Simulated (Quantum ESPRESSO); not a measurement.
**Band extrema and thermoelectric coefficients of MgI2 (invented, fluorite type)**

How do electrons and holes move in MgI2 (invented, fluorite type)? Find the band edges, their curvature and the transport coefficients against doping.

Main program and level: Quantum ESPRESSO 7.5; DFT PBE, scalar-relativistic, plane waves, GBRV ultrasoft pseudopotentials.

### 1. Starting point

The structure is cubic, space group Fm-3m (No. 225). The conventional cell has a = 7.013 Å, b = 7.013 Å, c = 7.013 Å, α = 90.00°, β = 90.00°, γ = 90.00°. Mg has 8 I at 3.04 Å nearest. Nearest to I lie 4 Mg at 3.04 Å. Farther neighbours and most contacts between anions are not listed.

### 2. A first look on a coarse mesh

A cheap first run: it tells metal from semiconductor and sets the mesh and the occupations of what follows.

probe.in

```
&control
   calculation = 'scf'
   prefix = 'x'
   outdir = './tmp'
   pseudo_dir = './pseudo'
   tprnfor = .true.
   tstress = .true.
   verbosity = 'high'
/
&system
   ibrav = 0
   nat = 3
   ntyp = 2
   ecutwfc = 45.0
   ecutrho = 270.0
   occupations = 'smearing'
   smearing = 'gaussian'
   degauss = 0.01
/
&electrons
   conv_thr = 1.0d-07
   mixing_beta = 0.7
   electron_maxstep = 100
/
ATOMIC_SPECIES
 Mg     24.3050  Mg.upf
 I     126.9045  I.upf
CELL_PARAMETERS angstrom
     0.000000000    3.506590000    3.506590000
     3.506590000    0.000000000    3.506590000
     3.506590000    3.506590000    0.000000000
ATOMIC_POSITIONS crystal
 Mg     0.000000000   0.000000000   0.000000000
 I      0.250000000   0.250000000   0.250000000
 I      0.750000000   0.750000000   0.750000000
K_POINTS automatic
 4 4 4 0 0 0
```

The run is started by

```console
> OMP_NUM_THREADS=1 mpirun -n 4 pw.x -nk 4 -in probe.in > probe.out
```

The log of the run:

```text
Program PWSCF v.7.5

     This program is part of the open-source Quantum ESPRESSO suite
     for quantum simulation of materials; please cite
         "P. Giannozzi et al., J. Phys.:Condens. Matter 21 395502 (2009);
         "P. Giannozzi et al., J. Phys.:Condens. Matter 29 465901 (2017);
         "P. Giannozzi et al., J. Chem. Phys. 152 154105 (2020);
     in publications or presentations arising from this work. More details at

     Message from routine setup:
     using ibrav=0 with symmetry is DISCOURAGED, use correct ibrav instead

     G-vector sticks info
     --------------------
     sticks:   dense  smooth     PW     G-vecs:    dense   smooth      PW
     Sum        1639    1075    313                43655    23589    3719

     Using Slab Decomposition

     bravais-lattice index     =            0
     lattice parameter (alat)  =       9.3713  a.u.
     unit-cell volume          =     581.9445 (a.u.)^3
     number of atoms/cell      =            3
     number of atomic types    =            2
     number of electrons       =        24.00
     number of Kohn-Sham states=           16
     kinetic-energy cutoff     =      45.0000  Ry
     charge density cutoff     =     270.0000  Ry
     scf convergence threshold =      1.0E-07
     mixing beta               =       0.7000
     number of iterations used =            8  plain     mixing
     Exchange-correlation= SLA  PW   PBE  PBE
                           (   1   4   3   4   0   0   0)

     celldm(1)=   9.371279  celldm(2)=   0.000000  celldm(3)=   0.000000
     celldm(4)=   0.000000  celldm(5)=   0.000000  celldm(6)=   0.000000

     crystal axes: (cart. coord. in units of alat)
               a(1) = (   0.000000   0.707107   0.707107 )
               a(2) = (   0.707107   0.000000   0.707107 )
               a(3) = (   0.707107   0.707107   0.000000 )

     reciprocal axes: (cart. coord. in units 2 pi/alat)
               b(1) = ( -0.707107  0.707107  0.707107 )
               b(2) = (  0.707107 -0.707107  0.707107 )
               b(3) = (  0.707107  0.707107 -0.707107 )

     PseudoPot. # 1 for Mg read from file:
     ./pseudo/Mg.upf
     Pseudo is Ultrasoft, Zval = 10.0
     Using radial grid of  821 points,  7 beta functions with:
                l(1) =   0
                l(2) =   0
                l(3) =   0
                l(4) =   1
                l(5) =   1
                l(6) =   2
                l(7) =   2
     Q(r) pseudized with  8 coefficients,  rinner =    1.200   1.200   1.200
                                                       1.200   1.200

     PseudoPot. # 2 for I  read from file:
     ./pseudo/I.upf
     Pseudo is Ultrasoft + core correction, Zval =  7.0
     Using radial grid of  893 points,  6 beta functions with:
                l(1) =   0
                l(2) =   0
                l(3) =   1
                l(4) =   1
                l(5) =   2
                l(6) =   2
     Q(r) pseudized with  8 coefficients,  rinner =    1.500   1.500   1.500
                                                       1.500   1.500

     atomic species   valence    mass     pseudopotential
     Mg               10.00    24.30500     Mg( 1.00)
     I                 7.00   126.90450     I ( 1.00)

     48 Sym. Ops., with inversion, found

                                    s                        frac. trans.

      isym =  1     identity

 cryst.   s( 1) = (     1          0          0      )
                  (     0          1          0      )
                  (     0          0          1      )

 cart.    s( 1) = (  1.0000000 -0.0000000  0.0000000 )
                  ( -0.0000000  1.0000000  0.0000000 )
                  ( -0.0000000  0.0000000  1.0000000 )

      isym =  2     180 deg rotation - cart. axis [0,0,1]

 cryst.   s( 2) = (     0          1         -1      )
                  (     1          0         -1      )
                  (     0          0         -1      )

 cart.    s( 2) = ( -1.0000000  0.0000000  0.0000000 )
                  (  0.0000000 -1.0000000  0.0000000 )
                  (  0.0000000 -0.0000000  1.0000000 )

      isym =  3     180 deg rotation - cart. axis [0,1,0]

 cryst.   s( 3) = (     0         -1          1      )
                  (     0         -1          0      )
                  (     1         -1          0      )

 cart.    s( 3) = ( -1.0000000 -0.0000000 -0.0000000 )
                  (  0.0000000  1.0000000 -0.0000000 )
                  (  0.0000000  0.0000000 -1.0000000 )

      isym =  4     180 deg rotation - cart. axis [1,0,0]

 cryst.   s( 4) = (    -1          0          0      )
                  (    -1          0          1      )
                  (    -1          1          0      )

 cart.    s( 4) = (  1.0000000  0.0000000 -0.0000000 )
                  ( -0.0000000 -1.0000000 -0.0000000 )
                  ( -0.0000000 -0.0000000 -1.0000000 )

      isym =  5     180 deg rotation - cart. axis [1,1,0]

 cryst.   s( 5) = (    -1          0          1      )
[...]
cart.    s( 5) = ( -0.0000000  1.0000000 -0.0000000 )
[...]
isym =  6     180 deg rotation - cart. axis [1,-1,0]

 cryst.   s( 6) = (     0         -1          0      )
[...]
cart.    s( 6) = (  0.0000000 -1.0000000 -0.0000000 )
[...]
isym =  7      90 deg rotation - cart. axis [0,0,-1]

 cryst.   s( 7) = (     0          1          0      )
[...]
cart.    s( 7) = (  0.0000000  1.0000000  0.0000000 )
[...]
isym =  8      90 deg rotation - cart. axis [0,0,1]

 cryst.   s( 8) = (     1          0         -1      )
[...]
cart.    s( 8) = ( -0.0000000 -1.0000000  0.0000000 )
[...]
isym =  9     180 deg rotation - cart. axis [1,0,1]

 cryst.   s( 9) = (    -1          1          0      )
[...]
cart.    s( 9) = (  0.0000000  0.0000000  1.0000000 )
[...]
isym = 10     180 deg rotation - cart. axis [-1,0,1]

 cryst.   s(10) = (     0          0         -1      )
[...]
cart.    s(10) = ( -0.0000000  0.0000000 -1.0000000 )
[...]
isym = 11      90 deg rotation - cart. axis [0,1,0]

 cryst.   s(11) = (     0          0          1      )
[...]
cart.    s(11) = ( -0.0000000 -0.0000000  1.0000000 )
[...]
isym = 12      90 deg rotation - cart. axis [0,-1,0]

 cryst.   s(12) = (     1         -1          0      )
[...]
------------------
     ethr =  1.22E-09,  avg # of iterations =  2.4

     End of self-consistent calculation

          k = 0.0000 0.0000 0.0000 (  2975 PWs)   bands (ev):

   -70.4601 -37.2196 -37.2196 -37.2196  -7.5414  -4.9549   2.7258   2.7258
     2.7258   5.2215   5.2215   5.2215   7.8949   9.1952   9.1952   9.1952

     occupation numbers
     1.0000   1.0000   1.0000   1.0000   1.0000   1.0000   1.0000   1.0000
     1.0000   1.0000   1.0000   1.0000   0.0000   0.0000   0.0000   0.0000

          k = 0.1768 0.1768-0.1768 (  2953 PWs)   bands (ev):

   -70.4600 -37.2197 -37.2196 -37.2196  -7.2093  -5.3893   2.6433   2.8651
     2.8651   4.0510   4.4977   4.4977   9.0215   9.9892   9.9892  10.6715

     occupation numbers
     1.0000   1.0000   1.0000   1.0000   1.0000   1.0000   1.0000   1.0000
     1.0000   1.0000   1.0000   1.0000   0.0000   0.0000   0.0000   0.0000

          k =-0.3536-0.3536 0.3536 (  2938 PWs)   bands (ev):

   -70.4600 -37.2198 -37.2196 -37.2196  -6.3644  -6.3339   2.5109   3.3056
     3.3056   3.4149   3.5872   3.5872   9.9826  11.8194  11.8194  12.5489

     occupation numbers
     1.0000   1.0000   1.0000   1.0000   1.0000   1.0000   1.0000   1.0000
     1.0000   1.0000   1.0000   1.0000   0.0000   0.0000   0.0000   0.0000

          k = 0.3536 0.0000 0.0000 (  2906 PWs)   bands (ev):

   -70.4600 -37.2197 -37.2196 -37.2196  -7.1331  -5.4058   2.1384   2.1384
     2.2471   4.4478   5.6394   5.6394   7.7825   9.9096  11.0398  11.0398

     occupation numbers
     1.0000   1.0000   1.0000   1.0000   1.0000   1.0000   1.0000   1.0000
     1.0000   1.0000   1.0000   1.0000   0.0000   0.0000   0.0000   0.0000

          k =-0.1768-0.5303 0.5303 (  2975 PWs)   bands (ev):

[...]
occupation numbers
[...]
k = 0.0000-0.3536 0.3536 (  2968 PWs)   bands (ev):

[...]
occupation numbers
[...]
k =-0.7071 0.0000 0.0000 (  2954 PWs)   bands (ev):

   -70.4600 -37.2198 -37.2197 -37.2197  -6.6166  -5.7735   0.3869   1.6935
     1.6935   6.0942   6.0942   6.8541   7.2035  11.2073  13.1561  13.5045

     occupation numbers
     1.0000   1.0000   1.0000   1.0000   1.0000   1.0000   1.0000   1.0000
     1.0000   1.0000   1.0000   0.9653   0.0347   0.0000   0.0000   0.0000

          k =-0.7071 0.3536 0.0000 (  2996 PWs)   bands (ev):

   -70.4601 -37.2197 -37.2197 -37.2197  -6.2397  -6.2397   0.6612   1.2416
     3.4688   3.4688   6.3412   6.5508   8.6127  10.1361  12.5017  12.5017

     occupation numbers
     1.0000   1.0000   1.0000   1.0000   1.0000   1.0000   1.0000   1.0000
     1.0000   1.0000   1.0000   1.0000   0.0000   0.0000   0.0000   0.0000

     the Fermi energy is     7.0288 ev

!    total energy              =    -256.72509770 Ry
     estimated scf accuracy    <          7.0E-09 Ry
     smearing contrib. (-TS)   =      -0.00010178 Ry
     internal energy E=F+TS    =    -256.72499592 Ry

     The total energy is F=E-TS. E is the sum of the following terms:
     one-electron contribution =    -109.57136637 Ry
     hartree contribution      =      60.33419702 Ry
     xc contribution           =    -113.98902855 Ry
     ewald contribution        =     -93.49879803 Ry

     convergence has been achieved in   6 iterations

     Forces acting on atoms (cartesian axes, Ry/au):

     atom    1 type  1   force =     0.00000000   -0.00000000    0.00000000
     atom    2 type  2   force =     0.00000000    0.00000000    0.00000000
     atom    3 type  2   force =     0.00000000    0.00000000    0.00000000
     The non-local contrib.  to forces
     atom    1 type  1   force =    -0.00000000   -0.00000000    0.00000000
     atom    2 type  2   force =    -0.00000000   -0.00000000    0.00000000
     atom    3 type  2   force =     0.00000000    0.00000000   -0.00000000
     The ionic contribution  to forces
     atom    1 type  1   force =     0.00000000    0.00000000    0.00000000
     atom    2 type  2   force =     0.00000000   -0.00000000    0.00000000
     atom    3 type  2   force =    -0.00000000    0.00000000    0.00000000
     The local contribution  to forces
     atom    1 type  1   force =     0.00000000    0.00000000    0.00000000
     atom    2 type  2   force =    -0.00000000   -0.00000000   -0.00000000
     atom    3 type  2   force =    -0.00000000   -0.00000000   -0.00000000
     The core correction contribution to forces
     atom    1 type  1   force =     0.00000000    0.00000000    0.00000000
     atom    2 type  2   force =    -0.00000000    0.00000000   -0.00000000
     atom    3 type  2   force =     0.00000000   -0.00000000   -0.00000000
     The Hubbard contrib.    to forces
     atom    1 type  1   force =     0.00000000    0.00000000    0.00000000
     atom    2 type  2   force =     0.00000000    0.00000000    0.00000000
     atom    3 type  2   force =     0.00000000    0.00000000    0.00000000
     The SCF correction term to forces
     atom    1 type  1   force =    -0.00000000    0.00000000   -0.00000000
     atom    2 type  2   force =     0.00000000   -0.00000000   -0.00000000
     atom    3 type  2   force =    -0.00000000    0.00000000    0.00000000

     Total force =     0.000000     Total SCF correction =     0.000000

     Computing stress (Cartesian axis) and pressure

          total   stress  (Ry/bohr**3)                   (kbar)     P=       99.47
   0.00067615  -0.00000000   0.00000000           99.47       -0.00        0.00
   0.00000000   0.00067615   0.00000000            0.00       99.47        0.00
   0.00000000   0.00000000   0.00067615            0.00        0.00       99.47

     kinetic stress (kbar)   4931.42      0.00      0.00
                                0.00   4931.42      0.00
                                0.00      0.00   4931.42

     local   stress (kbar)  -4628.78     -0.00     -0.00
                               -0.00  -4628.78     -0.00
                               -0.00     -0.00  -4628.78

     nonloc. stress (kbar)   5287.44      0.00      0.00
                               -0.00   5287.44      0.00
                                0.00      0.00   5287.44

     hartree stress (kbar)   5083.80     -0.00      0.00
                               -0.00   5083.80      0.00
                                0.00      0.00   5083.80

     exc-cor stress (kbar)  19228.63     -0.00      0.00
                               -0.00  19228.63     -0.00
                                0.00     -0.00  19228.63

     corecor stress (kbar) -21924.77      0.00     -0.00
                                0.00 -21924.77      0.00
                               -0.00      0.00 -21924.77

     ewald   stress (kbar)  -7878.27      0.00     -0.00
                                0.00  -7878.27      0.00
                               -0.00      0.00  -7878.27

     hubbard stress (kbar)      0.00      0.00      0.00
                                0.00      0.00      0.00
                                0.00      0.00      0.00

     DFT-D   stress (kbar)      0.00      0.00      0.00
[...]
XDM     stress (kbar)      0.00      0.00      0.00
[...]
dft-nl  stress (kbar)      0.00      0.00      0.00
                                0.00      0.00      0.00
                                0.00      0.00      0.00

     TS-vdW  stress (kbar)      0.00      0.00      0.00
                                0.00      0.00      0.00
                                0.00      0.00      0.00

     MDB     stress (kbar)      0.00      0.00      0.00
                                0.00      0.00      0.00
                                0.00      0.00      0.00

     3D-RISM stress (kbar)      0.00      0.00      0.00
                                0.00      0.00      0.00
                                0.00      0.00      0.00

     Writing all to output data dir ./tmp/x.save/ :
     XML data file, charge density, pseudopotentials, collected wavefunctions

   JOB DONE.
```

The job ended after 4.8 s (4 MPI ranks of Arm Neoverse V1, shared host; peak memory 0.1 GiB).

A gap read on the k-mesh alone can miss the band edges.

This step gave:

```
free energy                  : -3492.9229 eV
energy per atom              : -1164.3074 eV
volume per atom              : 28.75 Å³
pressure                     : 9.947 GPa
gap on the ground-state mesh : 0.3494 eV
```

The cell starts compressed (9.9 GPa), and the mesh shows a gap of 0.35 eV.

[end of part 1 of 5]

[Launcher and loader lines and one remark on files are left out of these logs.]

[Logs are printed without paths, hosts, clocks, repeated set-up lines and the standing remarks that a program may print on its own settings, such as how far it seeks lower states.]

[Hosts, paths, dates, database ids (printed as entryN), source tags and the programs' standing remarks are cut or masked in the printed files.]
